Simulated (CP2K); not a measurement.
# Inner-shell spectrum of ethynylacetonitrile, part 2 of 3

Aim: the absorption lines of gas-phase ethynylacetonitrile (C K and N K edges), atom by atom, and how they depend on functional, basis and the core-level correction.

CP2K 2026.2; core excitations of ethynylacetonitrile by linear-response TDDFT with core-valence separation.

So far. Step 2 (Geometry): The optimisation converged. Bond lengths (Å): C1–C2 1.209, C2–C3 1.462, C3–C4 1.468, C4–N5 1.163, C–H 1.070 to 1.103.

## 4. GW2X correction, C K edge

Level of this step: core excitations by linear-response TDDFT with core-valence separation, all-electron GAPW, PBEh(45%), GW2X correction of the core level (CP2K).

Changed: GW2X switched on. The orbitals of the earlier run with this functional and basis are copied in, so most of the SCF is skipped.

The input, run.inp:

```
&GLOBAL
  PROJECT mol
  RUN_TYPE ENERGY
  PRINT_LEVEL LOW
  PREFERRED_DIAG_LIBRARY SCALAPACK
&END GLOBAL
&FORCE_EVAL
  &DFT
    BASIS_SET_FILE_NAME EMSL_BASIS_SETS
    POTENTIAL_FILE_NAME POTENTIAL
    AUTO_BASIS RI_XAS MEDIUM
    CHARGE 0
    &MGRID
      CUTOFF 300
      REL_CUTOFF 50
      NGRIDS 5
    &END MGRID
    &QS
      METHOD GAPW
    &END QS
    &POISSON
      PERIODIC NONE
      PSOLVER WAVELET
    &END POISSON
    &SCF
      SCF_GUESS RESTART
      EPS_SCF 1.0E-07
      MAX_SCF 60
    &END SCF
    &XC
      &XC_FUNCTIONAL
        &HYB_GGA_XC_PBEH
          _BETA 0.45
        &END HYB_GGA_XC_PBEH
      &END XC_FUNCTIONAL
      &HF
        FRACTION 0.45
        &MEMORY
          MAX_MEMORY 4800
        &END MEMORY
      &END HF
    &END XC
    &XAS_TDP
      &DONOR_STATES
        DEFINE_EXCITED BY_INDEX
        ATOM_LIST 1 2 3 4
        STATE_TYPES 1s 1s 1s 1s
        N_SEARCH 5
        LOCALIZE
      &END DONOR_STATES
      TAMM_DANCOFF T
      N_EXCITED 30
      GRID C 150 200
      &KERNEL
        RI_REGION 3
        &XC_FUNCTIONAL
          &HYB_GGA_XC_PBEH
            _BETA 0.45
          &END HYB_GGA_XC_PBEH
        &END XC_FUNCTIONAL
        &EXACT_EXCHANGE
          FRACTION 0.45
        &END EXACT_EXCHANGE
      &END KERNEL
      &GW2X
      &END GW2X
    &END XAS_TDP
    &LOCALIZE
    &END LOCALIZE
  &END DFT
  &SUBSYS
    &CELL
      ABC 14 14 14
      PERIODIC NONE
    &END CELL
    &TOPOLOGY
      &CENTER_COORDINATES
      &END CENTER_COORDINATES
    &END TOPOLOGY
    &COORD
      C     1.984150   -0.006667   -0.374647
      C     0.822695   -0.177981   -0.085699
      C    -0.574829   -0.403512    0.279670
      C    -1.452613    0.730340   -0.034559
      N    -2.169333    1.614804   -0.272267
      H     3.010281    0.150511   -0.634157
      H    -0.655247   -0.611846    1.359680
      H    -0.965105   -1.295647   -0.238020
    &END COORD
    &KIND C
      BASIS_SET aug-cc-pVDZ
      POTENTIAL ALL
    &END KIND
    &KIND N
      BASIS_SET aug-cc-pVDZ
      POTENTIAL ALL
    &END KIND
    &KIND H
      BASIS_SET aug-cc-pVDZ
      POTENTIAL ALL
    &END KIND
  &END SUBSYS
&END FORCE_EVAL
```

Command:

```sh
$ OMP_NUM_THREADS=2 cp2k.psmp -i run.inp -o run.out
```

Numbers of over 12 decimals in the logs are rounded to 6 here.

The program printed:

```text
 [... SCF ...]
 Total energy:                                              -208.663394
 [...]
  # Start of calculations for donor state of type 1s for atom   2 of kind C
    The following localized MO(s) have been associated with the donor state(s)
    based on the overlap with the components of a minimal STO basis:
                                             Spin   MO index     overlap(sum)
                                                1          4          0.98440
    The next best overlap for spin 1 is 0.00000 for MO with index    1
    Mulliken population analysis retricted to the associated MO(s) yields:
                                                  Spin  MO index     charge
                                                     1         4      0.983
    - GW2X correction for donor MO with spin  1 and MO index    4:
                             iteration                convergence (eV)
                                     1                       11.151877
                                     2                        2.018057
                                     3                        0.027088
                                     4                        0.000004
      Final GW2X shift for this donor MO (eV):   5.919681
    Calculations done:
    First singlet XAS excitation energy (eV):                288.279127
    Ionization potentials for XPS (GW2X):                    292.887311
  # Start of calculations for donor state of type 1s for atom   3 of kind C
    The following localized MO(s) have been associated with the donor state(s)
    based on the overlap with the components of a minimal STO basis:
                                             Spin   MO index     overlap(sum)
                                                1          2          0.98909
    The next best overlap for spin 1 is 0.00000 for MO with index    1
    Mulliken population analysis retricted to the associated MO(s) yields:
                                                  Spin  MO index     charge
                                                     1         2      0.989
    - GW2X correction for donor MO with spin  1 and MO index    2:
                             iteration                convergence (eV)
[...]
Final GW2X shift for this donor MO (eV):   6.279919
    Calculations done:
    First singlet XAS excitation energy (eV):                291.730958
    Ionization potentials for XPS (GW2X):                    294.721526
  # Computing the RI 3-center Exchange integrals for batch    2(/   2) of 2 atoms of kind: C
  # Start of calculations for donor state of type 1s for atom   1 of kind C
    The following localized MO(s) have been associated with the donor state(s)
    based on the overlap with the components of a minimal STO basis:
                                             Spin   MO index     overlap(sum)
                                                1          5          0.98144
    The next best overlap for spin 1 is 0.00000 for MO with index    1
    Mulliken population analysis retricted to the associated MO(s) yields:
                                                  Spin  MO index     charge
                                                     1         5      0.980
    - GW2X correction for donor MO with spin  1 and MO index    5:
                             iteration                convergence (eV)
[...]
Final GW2X shift for this donor MO (eV):   6.265535
    Calculations done:
    First singlet XAS excitation energy (eV):                288.303015
    Ionization potentials for XPS (GW2X):                    292.907743
  # Start of calculations for donor state of type 1s for atom   4 of kind C
    The following localized MO(s) have been associated with the donor state(s)
    based on the overlap with the components of a minimal STO basis:
                                             Spin   MO index     overlap(sum)
                                                1          3          0.99592
    The next best overlap for spin 1 is 0.00000 for MO with index    1
    Mulliken population analysis retricted to the associated MO(s) yields:
                                                  Spin  MO index     charge
                                                     1         3      0.996
    - GW2X correction for donor MO with spin  1 and MO index    3:
                             iteration                convergence (eV)
[...]
3                        0.012989
                                     4                        0.000001
      Final GW2X shift for this donor MO (eV):   6.595347
    Calculations done:
    First singlet XAS excitation energy (eV):                289.190320
    Ionization potentials for XPS (GW2X):                    294.164703
  !===========================================================================!
  !     End of TDDFPT driven X-rays absorption spectroscopy calculations      !
  !===========================================================================!
 ENERGY| Total FORCE_EVAL ( QS ) energy [hartree]           -207.599474
```

Elapsed: 30 s, on 2 threads of Arm Neoverse V2, shared host; peak memory 1.7 GiB; 51 s of CPU time.

The closing ENERGY line (-207.599 Ha) differs from the SCF total energy (-208.663 Ha); it is printed after the GW2X step and isn't used here.

Against PBEh(45%) in aug-cc-pVDZ, the leading lines move by +6.26 eV (C1, to 288.30), +5.92 eV (C2, to 288.28), +6.28 eV (C3, to 291.73) and +6.59 eV (C4, to 289.19).

```csv
atom,GW2X shift (eV),core ionisation energy (eV),leading line (eV),term value (eV)
C1,6.27,292.91,288.30,4.61
C2,5.92,292.89,288.28,4.61
C3,6.28,294.72,291.73,2.99
C4,6.60,294.16,289.19,4.97
```

## 5. N K edge, PBEh(45%), aug-cc-pVDZ

One atom of each bonding pattern is excited: N5 (bonded to C).

run.inp, as its differences from that of step 4:

```diff
@@ -45,4 +45,4 @@
         DEFINE_EXCITED BY_INDEX
-        ATOM_LIST 1 2 3 4
-        STATE_TYPES 1s 1s 1s 1s
+        ATOM_LIST 5
+        STATE_TYPES 1s
         N_SEARCH 5
@@ -52,3 +52,3 @@
       N_EXCITED 30
-      GRID C 150 200
+      GRID N 150 200
       &KERNEL
@@ -64,4 +64,2 @@
       &END KERNEL
-      &GW2X
-      &END GW2X
     &END XAS_TDP
```

The program printed:

```text
 [... SCF ...]
 Total energy:                                              -208.663394
 [...]
  # Start of calculations for donor state of type 1s for atom   5 of kind N
    The following localized MO(s) have been associated with the donor state(s)
    based on the overlap with the components of a minimal STO basis:
                                             Spin   MO index     overlap(sum)
                                                1          1          0.99343
    The next best overlap for spin 1 is 0.00000 for MO with index    1
    Mulliken population analysis retricted to the associated MO(s) yields:
                                                  Spin  MO index     charge
                                                     1         1      0.993
    Calculations done:
    First singlet XAS excitation energy (eV):                395.690939
  !===========================================================================!
  !     End of TDDFPT driven X-rays absorption spectroscopy calculations      !
  !===========================================================================!
 ENERGY| Total FORCE_EVAL ( QS ) energy [hartree]           -208.663394
```

It took 16 s on 2 threads; peak memory 1.7 GiB; 26 s of CPU time.

142 basis functions. The leading line of an atom is its first one with 35 % of the strongest within 2.5 eV of its lowest line over the strength cut. The first lines with a strength over 0.0015, states within 0.01 eV together:

```csv
atom,energy (eV),states,"strength, one atom"
N5 (bonded to C),395.69,1,0.0551
,395.83,1,0.0548
,400.08,1,0.0016
,400.50,1,0.0029
,401.50,1,0.0031
,401.60,1,0.0023
,401.80,1,0.0025
```

On this uncorrected scale the thresholds (GW2X ionisation energy less its shift, from the run below) lie at N5 400.9 eV; lines above them are discretised continuum.

Broadened with Gaussians of full width 0.5 eV, alike atoms added (oscillator strength per eV; rows of zeros left out):

```csv
E (eV),sum
395.00,0.001
395.25,0.015
395.50,0.099
395.75,0.194
396.00,0.111
396.25,0.018
396.50,0.001
398.75,0.001
399.00,0.002
399.25,0.001
399.75,0.001
400.00,0.005
400.25,0.006
400.50,0.007
400.75,0.003
401.00,0.001
401.25,0.005
401.50,0.012
401.75,0.012
402.00,0.005
402.25,0.002
402.50,0.002
402.75,0.005
403.00,0.005
403.25,0.002
403.50,0.003
403.75,0.007
404.00,0.014
404.25,0.013
404.50,0.009
404.75,0.014
405.00,0.011
405.25,0.007
405.50,0.009
405.75,0.004
406.00,0.003
406.25,0.005
406.50,0.009
```

## 6. GW2X correction, N K edge

Changed: GW2X switched on. The orbitals of the earlier run with this functional and basis are copied in, so most of the SCF is skipped.

run.inp, as its differences from that of step 5:

```diff
@@ -64,2 +64,4 @@
       &END KERNEL
+      &GW2X
+      &END GW2X
     &END XAS_TDP
```

The program printed:

```text
 [... SCF ...]
 Total energy:                                              -208.663394
 [...]
  # Start of calculations for donor state of type 1s for atom   5 of kind N
    The following localized MO(s) have been associated with the donor state(s)
    based on the overlap with the components of a minimal STO basis:
                                             Spin   MO index     overlap(sum)
                                                1          1          0.99343
[...]
4                        0.000045
      Final GW2X shift for this donor MO (eV):   5.574940
    Calculations done:
    First singlet XAS excitation energy (eV):                401.265879
    Ionization potentials for XPS (GW2X):                    406.513806
  !===========================================================================!
  !     End of TDDFPT driven X-rays absorption spectroscopy calculations      !
  !===========================================================================!
 ENERGY| Total FORCE_EVAL ( QS ) energy [hartree]           -207.599474
```

The job ended after 18 s (2 threads; peak memory 1.7 GiB).

The closing ENERGY line (-207.599 Ha) differs from the SCF total energy (-208.663 Ha); it is printed after the GW2X step and isn't used here.

Against PBEh(45%) in aug-cc-pVDZ, the leading line moves by +5.58 eV, to 401.27 eV.

```csv
atom,GW2X shift (eV),core ionisation energy (eV),leading line (eV),term value (eV)
N5,5.57,406.51,401.27,5.24
```

## 7. Another functional, C K edge

Changed: functional from PBEh(45%) to PBEh(60%).

The input, run.inp:

```
&GLOBAL
  PROJECT mol
  RUN_TYPE ENERGY
  PRINT_LEVEL LOW
  PREFERRED_DIAG_LIBRARY SCALAPACK
&END GLOBAL
&FORCE_EVAL
  &DFT
    BASIS_SET_FILE_NAME EMSL_BASIS_SETS
    POTENTIAL_FILE_NAME POTENTIAL
    AUTO_BASIS RI_XAS MEDIUM
    CHARGE 0
    &MGRID
      CUTOFF 300
      REL_CUTOFF 50
      NGRIDS 5
    &END MGRID
    &QS
      METHOD GAPW
    &END QS
    &POISSON
      PERIODIC NONE
      PSOLVER WAVELET
    &END POISSON
    &SCF
      SCF_GUESS ATOMIC
      EPS_SCF 1.0E-07
      MAX_SCF 60
    &END SCF
    &XC
      &XC_FUNCTIONAL
        &HYB_GGA_XC_PBEH
          _BETA 0.60
        &END HYB_GGA_XC_PBEH
      &END XC_FUNCTIONAL
      &HF
        FRACTION 0.6
        &MEMORY
          MAX_MEMORY 4800
        &END MEMORY
      &END HF
    &END XC
    &XAS_TDP
      &DONOR_STATES
        DEFINE_EXCITED BY_INDEX
        ATOM_LIST 1 2 3 4
        STATE_TYPES 1s 1s 1s 1s
        N_SEARCH 5
        LOCALIZE
      &END DONOR_STATES
      TAMM_DANCOFF T
      N_EXCITED 30
      GRID C 150 200
      &KERNEL
        RI_REGION 3
        &XC_FUNCTIONAL
          &HYB_GGA_XC_PBEH
            _BETA 0.60
          &END HYB_GGA_XC_PBEH
        &END XC_FUNCTIONAL
        &EXACT_EXCHANGE
          FRACTION 0.6
        &END EXACT_EXCHANGE
      &END KERNEL
    &END XAS_TDP
    &LOCALIZE
    &END LOCALIZE
  &END DFT
  &SUBSYS
    &CELL
      ABC 14 14 14
      PERIODIC NONE
    &END CELL
    &TOPOLOGY
      &CENTER_COORDINATES
      &END CENTER_COORDINATES
    &END TOPOLOGY
    &COORD
      C     1.984150   -0.006667   -0.374647
      C     0.822695   -0.177981   -0.085699
      C    -0.574829   -0.403512    0.279670
      C    -1.452613    0.730340   -0.034559
      N    -2.169333    1.614804   -0.272267
      H     3.010281    0.150511   -0.634157
      H    -0.655247   -0.611846    1.359680
      H    -0.965105   -1.295647   -0.238020
    &END COORD
    &KIND C
      BASIS_SET aug-cc-pVDZ
      POTENTIAL ALL
    &END KIND
    &KIND N
      BASIS_SET aug-cc-pVDZ
      POTENTIAL ALL
    &END KIND
    &KIND H
      BASIS_SET aug-cc-pVDZ
      POTENTIAL ALL
    &END KIND
  &END SUBSYS
&END FORCE_EVAL
```

The program printed:

```text
 [... SCF ...]
 Total energy:                                              -208.673776
 [...]
  # Start of calculations for donor state of type 1s for atom   2 of kind C
    The following localized MO(s) have been associated with the donor state(s)
    based on the overlap with the components of a minimal STO basis:
                                             Spin   MO index     overlap(sum)
                                                1          4          0.98651
[...]
Mulliken population analysis retricted to the associated MO(s) yields:
                                                  Spin  MO index     charge
                                                     1         3      0.997
    Calculations done:
    First singlet XAS excitation energy (eV):                286.438209
  !===========================================================================!
  !     End of TDDFPT driven X-rays absorption spectroscopy calculations      !
  !===========================================================================!
 ENERGY| Total FORCE_EVAL ( QS ) energy [hartree]           -208.673776
```

Wall time 75 s (2 threads); peak memory 1.7 GiB; 2.1 min of CPU time.

Against PBEh(45%) in aug-cc-pVDZ, the leading lines move by +4.00 eV (C1, to 286.04), +4.00 eV (C2, to 286.36), +4.66 eV (C3, to 290.11) and +3.84 eV (C4, to 286.44); the strength of C1's goes from 0.0488 to 0.0571.

## 8. Another functional, N K edge

Changed: functional from PBEh(45%) to PBE.

run.inp, as its differences from that of step 5:

```diff
@@ -25,3 +25,3 @@
     &SCF
-      SCF_GUESS RESTART
+      SCF_GUESS ATOMIC
       EPS_SCF 1.0E-07
@@ -31,12 +31,5 @@
       &XC_FUNCTIONAL
-        &HYB_GGA_XC_PBEH
-          _BETA 0.45
-        &END HYB_GGA_XC_PBEH
+        &PBE
+        &END PBE
       &END XC_FUNCTIONAL
-      &HF
-        FRACTION 0.45
-        &MEMORY
-          MAX_MEMORY 4800
-        &END MEMORY
-      &END HF
     &END XC
@@ -56,9 +49,5 @@
         &XC_FUNCTIONAL
-          &HYB_GGA_XC_PBEH
-            _BETA 0.45
-          &END HYB_GGA_XC_PBEH
+          &PBE
+          &END PBE
         &END XC_FUNCTIONAL
-        &EXACT_EXCHANGE
-          FRACTION 0.45
-        &END EXACT_EXCHANGE
       &END KERNEL
```

The program printed:

```text
 [... SCF ...]
 Total energy:                                              -208.643309
 [...]
  # Start of calculations for donor state of type 1s for atom   5 of kind N
    The following localized MO(s) have been associated with the donor state(s)
    based on the overlap with the components of a minimal STO basis:
                                             Spin   MO index     overlap(sum)
                                                1          1          0.99013
    The next best overlap for spin 1 is 0.00000 for MO with index    1
    Mulliken population analysis retricted to the associated MO(s) yields:
                                                  Spin  MO index     charge
                                                     1         1      0.990
    Calculations done:
    First singlet XAS excitation energy (eV):                380.238839
  !===========================================================================!
  !     End of TDDFPT driven X-rays absorption spectroscopy calculations      !
  !===========================================================================!
 ENERGY| Total FORCE_EVAL ( QS ) energy [hartree]           -208.643309
```

Run time: 57 s. Hardware: 2 threads; peak memory 1.4 GiB; 89 s of CPU time.

For N5 the rule picks another line of the list in the two runs, so no shift is given.

(Continued in part 3 of 3.)

[Banner, clock and machine lines of the logs are left out without a mark of their own.]

[Logs are printed without paths, hosts, clocks, repeated set-up lines and the standing remarks that a program may print on its own settings, such as how far it seeks lower states.]

[Hosts, paths, dates, database ids (printed as entryN), source tags and the programs' standing remarks are cut or masked in the printed files.]
